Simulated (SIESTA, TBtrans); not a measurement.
# 13 atomic layers of InAs(001), As-terminated, between W(100) leads (relaxed at zero bias, lead layers held): electron transport

Which level of theory is enough for the transmission of 13 atomic layers of InAs(001), As-terminated, between W(100) leads (relaxed at zero bias, lead layers held)? The current runs along the third cell vector; the first and last atoms are layers of the leads.

Program: SIESTA 5.4.2 and TBtrans 5.4.2. Level of theory: PBE, numerical atomic orbitals (DZP), PseudoDojo norm-conserving files converted to PSML; other levels are named step by step, in the first sound run; inputs show where later runs differ. Results are calculated unless marked as measured.

Report form: the programs' logs are mostly left out.

## 1. Set-up

The cell holds 39 atoms: 26 W, 7 As and 6 In. Cell: a = 4.497 Å, b = 4.497 Å, c = 40.822 Å, α = 90.0°, β = 90.0°, γ = 90.0°. Regions: left electrode layer, 8 atoms (8 W); scattering region, 23 atoms (10 W, 7 As and 6 In); right electrode layer, 8 atoms (8 W). The structure's axis is c.

## 2. Relaxing the channel

The cell was put together by a script, and a conductance hangs on how the channel binds, so the channel relaxes first, in a cell of fixed length. The input lists the atoms that are held; the electrode layers are among them, since they must match the electrode run.

RELAX.fdf

```
SystemLabel RELAX
NumberOfAtoms 39
NumberOfSpecies 3
%block ChemicalSpeciesLabel
  1 74 W
  2 33 As
  3 49 In
%endblock ChemicalSpeciesLabel
LatticeConstant 1.0 Ang
%block LatticeVectors
  4.497199 0.000000 0.000000
  0.000000 4.497199 0.000000
  0.000000 0.000000 40.821923
%endblock LatticeVectors
AtomicCoordinatesFormat Ang
%block AtomicCoordinatesAndAtomicSpecies
  0.000000 0.000000 0.795000 1
  2.248600 2.248600 0.795000 1
  2.248600 0.000000 2.385000 1
  0.000000 2.248600 2.385000 1
  0.000000 0.000000 3.975000 1
  2.248600 2.248600 3.975000 1
  2.248600 0.000000 5.565000 1
  0.000000 2.248600 5.565000 1
  0.000000 0.000000 7.155000 1
  2.248600 2.248600 7.155000 1
  2.248600 0.000000 8.745000 1
  0.000000 2.248600 8.745000 1
  0.000000 0.000000 10.560461 2
  2.248600 0.000000 12.069711 3
  2.248600 2.248600 13.578961 2
  0.000000 2.248600 15.088211 3
  0.000000 0.000000 16.597461 2
  2.248600 0.000000 18.106711 3
  2.248600 2.248600 19.615961 2
  0.000000 2.248600 21.125211 3
  0.000000 0.000000 22.634461 2
  2.248600 0.000000 24.143711 3
  2.248600 2.248600 25.652961 2
  0.000000 2.248600 27.162211 3
  0.000000 0.000000 28.671461 2
  2.248600 0.000000 30.486923 1
  0.000000 2.248600 30.486923 1
  0.000000 0.000000 32.076923 1
  2.248600 2.248600 32.076923 1
  2.248600 0.000000 33.666923 1
  0.000000 2.248600 33.666923 1
  0.000000 0.000000 35.256923 1
  2.248600 2.248600 35.256923 1
  2.248600 0.000000 36.846923 1
  0.000000 2.248600 36.846923 1
  0.000000 0.000000 38.436923 1
  2.248600 2.248600 38.436923 1
  2.248600 0.000000 40.026923 1
  0.000000 2.248600 40.026923 1
%endblock AtomicCoordinatesAndAtomicSpecies
XC.Functional GGA
XC.Authors PBE
PAO.BasisSize DZP
PAO.EnergyShift 0.01 Ry
PAO.SplitNorm 0.15
Mesh.Cutoff 200 Ry
ElectronicTemperature 1200 K
Spin non-polarized
MaxSCFIterations 100
SCF.MustConverge false
SCF.DM.Tolerance 0.001
SCF.H.Tolerance 0.01 eV
SCF.Mixer.Method Pulay
SCF.Mixer.Weight 0.1
SCF.Mixer.History 8
WriteMullikenPop 1
%block kgrid.MonkhorstPack
  3 0 0 0.0
  0 3 0 0.0
  0 0 1 0.0
%endblock kgrid.MonkhorstPack
MD.TypeOfRun Broyden
MD.Steps 14
MD.MaxForceTol 0.1 eV/Ang
MD.MaxDispl 0.15 Ang
Geometry.Must.Converge false
WriteForces true
WriteMDXmol true
%block Geometry.Constraints
  atom [1 -- 8]
  atom [32 -- 39]
%endblock Geometry.Constraints
```

Run with:

```
> OMP_NUM_THREADS=1 mpirun -n 4 siesta RELAX.fdf > relax.out
```

It took 11 min on 4 MPI ranks of Arm Neoverse V1, shared host; peak memory 1.3 GiB.

Relaxation path:

| step | energy less that of the first step (eV) |
| --- | --- |
| 1 | 0.0000 |
| 2 | -0.2549 |
| 3 | -0.9025 |
| 4 | -1.2461 |
| 5 | -1.2427 |
| 6 | -1.3389 |
| 7 | -1.3316 |
| 8 | -1.3589 |
| 9 | -1.3565 |

The atoms that moved most (Å):

| atom | dx | dy | dz | length |
| --- | --- | --- | --- | --- |
| As13 | 0.000 | 0.000 | -0.466 | 0.466 |
| As25 | 0.000 | 0.000 | 0.459 | 0.459 |
| W12 | 0.000 | 0.000 | -0.075 | 0.075 |
| W26 | 0.000 | 0.000 | 0.074 | 0.074 |
| W10 | 0.000 | 0.000 | 0.057 | 0.057 |
| W29 | 0.000 | 0.000 | -0.056 | 0.056 |
| In14 | 0.000 | 0.000 | -0.047 | 0.047 |
| In24 | 0.000 | 0.000 | 0.044 | 0.044 |

The relaxed structure:

```cif
data_structure
_symmetry_space_group_name_H-M 'P 1'
_symmetry_Int_Tables_number 1
_cell_length_a 4.4972
_cell_length_b 4.4972
_cell_length_c 40.8219
_cell_angle_alpha 90.000
_cell_angle_beta 90.000
_cell_angle_gamma 90.000
_cell_volume 825.62
loop_
_atom_site_label
_atom_site_type_symbol
_atom_site_fract_x
_atom_site_fract_y
_atom_site_fract_z
_atom_site_occupancy
W1 W 0.00000 0.00000 0.01947 1
W2 W 0.50000 0.50000 0.01947 1
W3 W 0.50000 0.00000 0.05842 1
W4 W 0.00000 0.50000 0.05842 1
W5 W 0.00000 0.00000 0.09737 1
W6 W 0.50000 0.50000 0.09737 1
W7 W 0.50000 0.00000 0.13632 1
W8 W 0.00000 0.50000 0.13632 1
W9 W 0.00000 0.00000 0.17479 1
W10 W 0.50000 0.50000 0.17667 1
W11 W 0.50000 0.00000 0.21355 1
W12 W 0.00000 0.50000 0.21240 1
As13 As 0.00000 0.00000 0.24727 1
In14 In 0.50000 0.00000 0.29451 1
As15 As 0.50000 0.50000 0.33253 1
In16 In 0.00000 0.50000 0.37039 1
As17 As 0.00000 0.00000 0.40698 1
In18 In 0.50000 0.00000 0.44385 1
As19 As 0.50000 0.50000 0.48052 1
In20 In 0.00000 0.50000 0.51720 1
As21 As 0.00000 0.00000 0.55407 1
In22 In 0.50000 0.00000 0.59066 1
As23 As 0.50000 0.50000 0.62850 1
In24 In 0.00000 0.50000 0.66647 1
As25 As 0.00000 0.00000 0.71360 1
W26 W 0.50000 0.00000 0.74865 1
W27 W 0.00000 0.50000 0.74746 1
W28 W 0.00000 0.00000 0.78632 1
W29 W 0.50000 0.50000 0.78440 1
W30 W 0.50000 0.00000 0.82496 1
W31 W 0.00000 0.50000 0.82510 1
W32 W 0.00000 0.00000 0.86368 1
W33 W 0.50000 0.50000 0.86368 1
W34 W 0.50000 0.00000 0.90263 1
W35 W 0.00000 0.50000 0.90263 1
W36 W 0.00000 0.00000 0.94158 1
W37 W 0.50000 0.50000 0.94158 1
W38 W 0.50000 0.00000 0.98053 1
W39 W 0.00000 0.50000 0.98053 1
```

Numbers from this step:

```
free energy                            : -84680.4480 eV
Fermi energy                           : -3.324 eV
orbitals                               : 728
largest force component on a free atom : 0.07354 eV/Å
geometry steps                         : 10
```

The path lists 9 of the run's 10 geometries; the energy of the last one is missing from the table. From the first geometry to the last the energy changes by -1.37 eV.

## 3. One principal layer of the lead

This step: PBE, numerical atomic orbitals (DZP), PseudoDojo norm-conserving files converted to PSML; periodic bulk run (SIESTA 5.4.2).

System of this step: principal layer of the lead. The cell holds 8 atoms: 8 W. Cell: a = 4.497 Å, b = 4.497 Å, c = 6.360 Å, α = 90.0°, β = 90.0°, γ = 90.0°. The structure's axis is c.

The half-infinite leads enter through self-energies, which come from the Hamiltonian of one bulk principal layer. This run also gives the lead's Fermi level, to which the junction is matched.

ELEC.fdf

```
SystemLabel ELEC
NumberOfAtoms 8
NumberOfSpecies 3
%block ChemicalSpeciesLabel
  1 74 W
  2 33 As
  3 49 In
%endblock ChemicalSpeciesLabel
LatticeConstant 1.0 Ang
%block LatticeVectors
  4.497199 0.000000 0.000000
  0.000000 4.497199 0.000000
  0.000000 0.000000 6.360000
%endblock LatticeVectors
AtomicCoordinatesFormat Ang
%block AtomicCoordinatesAndAtomicSpecies
  0.000000 0.000000 0.795000 1
  2.248600 2.248600 0.795000 1
  2.248600 0.000000 2.385000 1
  0.000000 2.248600 2.385000 1
  0.000000 0.000000 3.975000 1
  2.248600 2.248600 3.975000 1
  2.248600 0.000000 5.565000 1
  0.000000 2.248600 5.565000 1
%endblock AtomicCoordinatesAndAtomicSpecies
XC.Functional GGA
XC.Authors PBE
PAO.BasisSize DZP
PAO.EnergyShift 0.01 Ry
PAO.SplitNorm 0.15
Mesh.Cutoff 300 Ry
ElectronicTemperature 300 K
Spin non-polarized
MaxSCFIterations 200
SCF.MustConverge true
SCF.DM.Tolerance 0.0001
SCF.H.Tolerance 0.001 eV
SCF.Mixer.Method Pulay
SCF.Mixer.Weight 0.05
SCF.Mixer.History 10
WriteMullikenPop 1
%block kgrid.MonkhorstPack
  6 0 0 0.0
  0 6 0 0.0
  0 0 16 0.0
%endblock kgrid.MonkhorstPack
Diag.ParallelOverK true
TS.HS.Save true
TS.DE.Save true
```

Run with:

```
> OMP_NUM_THREADS=1 mpirun -n 4 siesta ELEC.fdf > periodic.lead.out
```

The job ended after 25 s (4 MPI ranks; peak memory 0.88 GiB).

Numbers from this step:

```
free energy                                    : -16505.7002 eV
Fermi energy                                   : -2.968 eV
orbitals                                       : 152
largest coupling past the next principal layer : 0 eV
```

SIESTA lists orbital radii in bohr. The longest on the lead's atoms, 6.68 bohr, is 3.54 Å, so two such orbitals overlap up to 7.07 Å; the nearest atoms of layers two apart are 8.26 Å apart. The projectors of the pseudopotentials let the Hamiltonian reach a little farther than the overlap.

A principal layer may touch only the next one. The stored Hamiltonian has no element past the next layer.

## 4. Self-consistent junction, 0 V, case PBE, DZP, periodic

This step: PBE, numerical atomic orbitals (DZP), PseudoDojo norm-conserving files converted to PSML; periodic run of the junction (SIESTA 5.4.2).

System of this step: 13 atomic layers of InAs(001), As-terminated, between W(100) leads as built, then relaxed. The cell holds 39 atoms: 26 W, 7 As and 6 In. Cell: a = 4.497 Å, b = 4.497 Å, c = 40.822 Å, α = 90.0°, β = 90.0°, γ = 90.0°. Regions: left electrode layer, 8 atoms (8 W); scattering region, 23 atoms (10 W, 7 As and 6 In); right electrode layer, 8 atoms (8 W). The structure's axis is c.

The junction runs as a periodic cell, and its Hamiltonian is saved for the transmission.

DEV.fdf

```
SystemLabel DEV
NumberOfAtoms 39
NumberOfSpecies 3
%block ChemicalSpeciesLabel
  1 74 W
  2 33 As
  3 49 In
%endblock ChemicalSpeciesLabel
LatticeConstant 1.0 Ang
%block LatticeVectors
  4.497199 0.000000 0.000000
  0.000000 4.497199 0.000000
  0.000000 0.000000 40.821923
%endblock LatticeVectors
AtomicCoordinatesFormat Ang
%block AtomicCoordinatesAndAtomicSpecies
  0.000000 0.000000 0.795000 1
  2.248600 2.248600 0.795000 1
  2.248600 0.000000 2.385000 1
  0.000000 2.248600 2.385000 1
  0.000000 0.000000 3.975000 1
  2.248600 2.248600 3.975000 1
  2.248600 0.000000 5.565000 1
  0.000000 2.248600 5.565000 1
  0.000000 0.000000 7.135157 1
  2.248600 2.248600 7.211885 1
  2.248600 0.000000 8.717533 1
  0.000000 2.248600 8.670411 1
  0.000000 0.000000 10.094209 2
  2.248600 0.000000 12.022625 3
  2.248600 2.248600 13.574652 2
  0.000000 2.248600 15.120085 3
  0.000000 0.000000 16.613853 2
  2.248600 0.000000 18.118808 3
  2.248599 2.248600 19.615744 2
  -0.000001 2.248599 21.113188 3
  0.000000 -0.000000 22.618221 2
  2.248600 0.000000 24.111724 3
  2.248600 2.248600 25.656385 2
  -0.000000 2.248600 27.206660 3
  0.000002 0.000000 29.130426 2
  2.248602 -0.000000 30.561372 1
  0.000001 2.248600 30.512865 1
  -0.000004 -0.000004 32.099280 1
  2.248601 2.248600 32.020764 1
  2.248600 0.000000 33.676568 1
  0.000001 2.248600 33.682273 1
  0.000000 0.000000 35.256923 1
  2.248600 2.248600 35.256923 1
  2.248600 0.000000 36.846923 1
  0.000000 2.248600 36.846923 1
  0.000000 0.000000 38.436923 1
  2.248600 2.248600 38.436923 1
  2.248600 0.000000 40.026923 1
  0.000000 2.248600 40.026923 1
%endblock AtomicCoordinatesAndAtomicSpecies
XC.Functional GGA
XC.Authors PBE
PAO.BasisSize DZP
PAO.EnergyShift 0.01 Ry
PAO.SplitNorm 0.15
Mesh.Cutoff 300 Ry
ElectronicTemperature 300 K
Spin non-polarized
MaxSCFIterations 200
SCF.MustConverge true
SCF.DM.Tolerance 0.0001
SCF.H.Tolerance 0.001 eV
SCF.Mixer.Method Pulay
SCF.Mixer.Weight 0.05
SCF.Mixer.History 10
WriteMullikenPop 1
%block kgrid.MonkhorstPack
  6 0 0 0.0
  0 6 0 0.0
  0 0 2 0.0
%endblock kgrid.MonkhorstPack
%block TS.Elecs
  Left
  Right
%endblock TS.Elecs
%block TS.Elec.Left
  HS ELEC.TSHS
  DM-init bulk
  chemical-potential Left
  semi-inf-direction -A3
  electrode-position 1
  bulk true
  Eta 0.0001 eV
  Out-of-core true
  tbt.Out-of-core false
%endblock TS.Elec.Left
%block TS.Elec.Right
  HS ELEC.TSHS
  DM-init bulk
  chemical-potential Right
  semi-inf-direction +A3
  electrode-position end -1
  bulk true
  Eta 0.0001 eV
  Out-of-core true
  tbt.Out-of-core false
%endblock TS.Elec.Right
%block TS.ChemPots
  Left
  Right
%endblock TS.ChemPots
%block TS.ChemPot.Left
  mu V/2
  contour.eq
    begin
      C-Left
      T-Left
    end
%endblock TS.ChemPot.Left
%block TS.Contour.C-Left
  part circle
  from -100.0 eV + V/2 to -10 kT + V/2
  points 40
  method g-legendre
%endblock TS.Contour.C-Left
%block TS.Contour.T-Left
  part tail
  from prev to inf
  points 10
  method g-fermi
%endblock TS.Contour.T-Left
%block TS.ChemPot.Right
  mu -V/2
  contour.eq
    begin
      C-Right
      T-Right
    end
%endblock TS.ChemPot.Right
%block TS.Contour.C-Right
  part circle
  from -100.0 eV - V/2 to -10 kT - V/2
  points 40
  method g-legendre
%endblock TS.Contour.C-Right
%block TS.Contour.T-Right
  part tail
  from prev to inf
  points 10
  method g-fermi
%endblock TS.Contour.T-Right
TS.Elecs.Neglect.Principal true
TS.Contours.Eq.Pole 2.5 eV
%block TS.Contours.nEq
  neq
%endblock TS.Contours.nEq
%block TS.Contour.nEq.neq
  part line
  from -|V|/2 - 5 kT to |V|/2 + 5 kT
  delta 0.02 eV
  method mid-rule
%endblock TS.Contour.nEq.neq
Diag.ParallelOverK true
SaveElectrostaticPotential true
DM.UseSaveDM true
SolutionMethod diagon
TS.HS.Save true
```

Run with:

```
> OMP_NUM_THREADS=1 mpirun -n 4 siesta DEV.fdf > periodic.scf0.out
```

The job ended after 10 min (4 MPI ranks; peak memory 1.8 GiB).

This step gave:

```
free energy  : -84680.7630 eV
Fermi energy : -3.330 eV
orbitals     : 728
lead step    : 0.05778 eV
```

This run is periodic; the leads' self-energies come in only at the next step. Counted from each run's Fermi level, the end layer's on-site energies lie 0.058 eV from those of the bulk electrode, a step that scatters a little. The largest force on an atom between the electrode layers is 0.36 eV/Å.

## 5. Transmission at zero bias, case PBE, DZP, periodic

This step: PBE, numerical atomic orbitals (DZP), PseudoDojo norm-conserving files converted to PSML; Hamiltonian of the periodic cell between leads' self-energies (TBtrans 5.4.2).

With the Hamiltonian fixed, the transmission follows on an energy grid along the real axis; no further self-consistency is needed.

TBT.fdf

```
TS.Voltage 0 eV
TBT.HS DEV.TSHS
%block TBT.k
  12 0 0 0.0
  0 12 0 0.0
  0 0 1 0.0
%endblock TBT.k
%block TBT.Contour.line
  from -1.02 eV to 1.02 eV
  delta 0.04 eV
  method mid-rule
%endblock TBT.Contour.line
TBT.T.Bulk true
TBT.DOS.Gf true
TBT.T.Eig 0
TBT.Elecs.Eta 0.0001 eV
%include DEV.fdf
```

Run with:

```
> OMP_NUM_THREADS=1 mpirun -n 4 tbtrans TBT.fdf > periodic.tbt0.out
```

Elapsed: 6.6 min, on 4 MPI ranks; peak memory 0.27 GiB.

Numbers from this step:

| Quantity | Value |
| --- | --- |
| transmission at the Fermi level | 0.05892 |
| open channels of the lead | 2.568 |
| conductance | 0.06443 G₀ |
| conductance per area | 2.47e13 S/m² |

One spin. Transmission against energy, zero at the Fermi level:

energy (eV), transmission and a bar:
```
   -1.000      0.011 #
   -0.960      0.010 #
   -0.920      0.054 ######
   -0.880      0.005 
   -0.840      0.014 ##
   -0.800      0.007 #
   -0.720      0.001 
   -0.680      0.001 
   -0.640      0.002 
   -0.560      0.009 #
   -0.520      0.015 ##
   -0.440      0.042 #####
   -0.400      0.005 #
   -0.360      0.032 ####
   -0.280      0.039 ####
   -0.240      0.041 #####
   -0.200      0.036 ####
   -0.120      0.064 #######
   -0.080      0.085 ##########
   -0.040      0.081 #########
    0.000      0.059 #######
    0.040      0.071 ########
    0.080      0.024 ###
    0.120      0.018 ##
    0.200      0.016 ##
    0.240      0.017 ##
    0.280      0.017 ##
    0.360      0.015 ##
    0.400      0.021 ##
    0.440      0.036 ####
    0.520      0.044 #####
    0.560      0.037 ####
    0.640      0.059 #######
    0.680      0.090 ##########
    0.720      0.074 #########
    0.800      0.151 ##################
    0.840      0.173 ####################
    0.880      0.158 ##################
    0.960      0.205 ########################
    1.000      0.256 ##############################
```

At the mean Fermi level; k in fractions of b1, b2. Transmission by k, the first 40 of 74 rows:

| k1 | k2 | weight | t |
| --- | --- | --- | --- |
| -0.4167 | 0 | 0.01389 | 0.008326 |
| -0.3333 | 0 | 0.01389 | 0.1729 |
| -0.25 | 0 | 0.01389 | 0.05881 |
| -0.1667 | 0 | 0.01389 | 0.031 |
| -0.08333 | 0 | 0.01389 | 0.1789 |
| 0 | 0 | 0.006944 | 1.96e-5 |
| 0.5 | 0 | 0.006944 | 5.74e-8 |
| -0.4167 | 0.08333 | 0.01389 | 4.90e-4 |
| -0.3333 | 0.08333 | 0.01389 | 0.02751 |
| -0.25 | 0.08333 | 0.01389 | 0.03607 |
| -0.1667 | 0.08333 | 0.01389 | 0.5878 |
| -0.08333 | 0.08333 | 0.01389 | 0.198 |
| 0 | 0.08333 | 0.01389 | 0.2061 |
| 0.08333 | 0.08333 | 0.01389 | 0.198 |
| 0.1667 | 0.08333 | 0.01389 | 0.5878 |
| 0.25 | 0.08333 | 0.01389 | 0.03607 |
| 0.3333 | 0.08333 | 0.01389 | 0.02751 |
| 0.4167 | 0.08333 | 0.01389 | 4.90e-4 |
| 0.5 | 0.08333 | 0.01389 | 4.66e-9 |
| -0.4167 | 0.1667 | 0.01389 | 6.38e-6 |
| -0.3333 | 0.1667 | 0.01389 | 1.28e-5 |
| -0.25 | 0.1667 | 0.01389 | 8.81e-6 |
| -0.1667 | 0.1667 | 0.01389 | 0.03926 |
| -0.08333 | 0.1667 | 0.01389 | 0.6586 |
| 0 | 0.1667 | 0.01389 | 0.02952 |
| 0.08333 | 0.1667 | 0.01389 | 0.6586 |
| 0.1667 | 0.1667 | 0.01389 | 0.03926 |
| 0.25 | 0.1667 | 0.01389 | 8.81e-6 |
| 0.3333 | 0.1667 | 0.01389 | 1.28e-5 |
| 0.4167 | 0.1667 | 0.01389 | 6.38e-6 |
| 0.5 | 0.1667 | 0.01389 | 4.74e-12 |
| -0.4167 | 0.25 | 0.01389 | 1.16e-5 |
| -0.3333 | 0.25 | 0.01389 | 2.77e-6 |
| -0.25 | 0.25 | 0.01389 | 5.18e-7 |
| -0.1667 | 0.25 | 0.01389 | 1.28e-5 |
| -0.08333 | 0.25 | 0.01389 | 0.06458 |
| 0 | 0.25 | 0.01389 | 0.08489 |
| 0.08333 | 0.25 | 0.01389 | 0.06458 |
| 0.1667 | 0.25 | 0.01389 | 1.28e-5 |
| 0.25 | 0.25 | 0.01389 | 5.18e-7 |

Mulliken DOS an atom, one spin over height of the atomic layer and energy from the Fermi level.

Values in states/eV, 12 rows by 16 columns, each cell a mean:
```
0.5 0.4 0.2 0.2 0.2 0.1 0.1 0.1 0.1 0.1 0.2 0.2 0.2 0.3 0.6 3.5
0.4 0.4 0.2 0.2 0.1 0.1 0.1 0.1 0.1 0.1 0.1 0.2 0.2 0.3 0.6 3.4
0.4 0.3 0.2 0.1 0.1 0.1 0.1 0.0 0.1 0.1 0.1 0.1 0.2 0.3 0.5 3.3
0.4 0.4 0.2 0.1 0.1 0.0 0.0 0.0 0.0 0.0 0.1 0.1 0.2 0.4 0.6 4.1
0.3 0.4 0.2 0.1 0.0 0.0 0.0 0.0 0.0 0.0 0.0 0.1 0.2 0.4 0.7 5.7
0.2 0.4 0.2 0.1 0.1 0.1 0.0 0.0 0.0 0.1 0.1 0.1 0.2 0.4 0.4 1.7
0.3 0.4 0.2 0.2 0.1 0.1 0.1 0.1 0.0 0.1 0.1 0.2 0.2 0.3 0.3 1.0
0.2 0.4 0.1 0.2 0.1 0.0 0.0 0.0 0.0 0.1 0.2 0.5 0.4 0.9 0.5 1.6
0.5 1.2 0.2 0.2 0.1 0.1 0.0 0.0 0.0 0.1 0.1 0.1 0.2 0.7 0.5 1.7
0.5 0.7 0.1 0.1 0.0 0.0 0.0 0.0 0.0 0.0 0.0 0.1 0.2 0.8 0.6 1.8
0.4 0.4 0.1 0.1 0.0 0.0 0.0 0.0 0.0 0.0 0.0 0.1 0.1 0.4 0.5 2.3
0.3 0.3 0.1 0.1 0.1 0.1 0.1 0.1 0.1 0.1 0.1 0.1 0.1 0.2 0.4 2.5
```
Columns: height of the atomic layer (Å) from 7.17 to 33.7 (not evenly spaced); rows upwards: energy from the Fermi level (eV) from -1 to 1.

One spin. Open channels of the lead against energy, zero at the Fermi level:

energy (eV), open channels of the lead and a bar from the least value:
```
   -1.000       2.68 #####
   -0.920       2.73 ######
   -0.880       2.65 #####
   -0.800       2.54 ####
   -0.720       2.49 ###
   -0.640       2.43 ##
   -0.600       2.43 ##
   -0.520       2.49 ###
   -0.440       2.35 #
   -0.360       2.24 
   -0.320       2.24 
   -0.240       2.29 #
   -0.160       2.37 ##
   -0.120       2.32 #
   -0.040       2.33 #
    0.000       2.57 ####
    0.040       2.60 ####
    0.120       2.68 #####
    0.160       2.85 #######
    0.240       2.93 ########
    0.320       3.21 ############
    0.360       3.23 ############
    0.440       3.60 #################
    0.520       3.62 #################
    0.600       3.73 ##################
    0.640       3.82 ###################
    0.720       4.22 ########################
    0.800       4.44 ###########################
    0.880       4.61 #############################
    0.920       4.64 #############################
    1.000       4.69 ##############################
```

One spin; device region. Density of states, device against energy, zero at the Fermi level; read off at these points:

| energy (eV) | density of states, device (states/eV) |
| --- | --- |
| -1.000 | 8.17 |
| -0.920 | 10.6 |
| -0.880 | 9.05 |
| -0.800 | 9.89 |
| -0.720 | 8.34 |
| -0.640 | 9.08 |
| -0.600 | 11.4 |
| -0.520 | 13.2 |
| -0.440 | 16.5 |
| -0.360 | 10.3 |
| -0.320 | 7.23 |
| -0.240 | 20.5 |
| -0.160 | 5.92 |
| -0.120 | 7.11 |
| -0.040 | 6.22 |
| 0.000 | 6.04 |
| 0.040 | 7.39 |
| 0.120 | 8.37 |
| 0.160 | 10.8 |
| 0.200 | 29.3 |
| 0.240 | 13.9 |
| 0.320 | 14.1 |
| 0.360 | 15.2 |
| 0.440 | 13.5 |
| 0.520 | 12.0 |
| 0.600 | 11.8 |
| 0.640 | 12.2 |
| 0.720 | 12.4 |
| 0.800 | 13.9 |
| 0.880 | 12.9 |
| 0.920 | 13.2 |
| 1.000 | 14.6 |

The conductance is 0.0644 G0. The layers next to the electrodes carry up to 6.3 times the density of states of their neighbours, as a mean over the energy window, which a clean join to the bulk electrodes would not give, so these densities of states aren't the junction's own. In two junctions of this kind that were run again with their own Hamiltonian in the electrode layers, the excess vanished and the conductance moved by 4 and 5 % (one of them with a smaller broadening too); single k-points can move more. By hand: With G0 = 2e²/h = 77.48 µS, G = 0.0644 × 77.48 µS = 4.99 µS, a resistance of 200 kΩ a cell. Per area that is a resistance of 0.0405 Ω µm².

[end of part 1 of 2]

[Logs are printed without paths, hosts, clocks, repeated set-up lines and the standing remarks that a program may print on its own settings, such as how far it seeks lower states.]

[Hosts, paths, dates, database ids (printed as entryN), source tags and the programs' standing remarks are cut or masked in the printed files.]
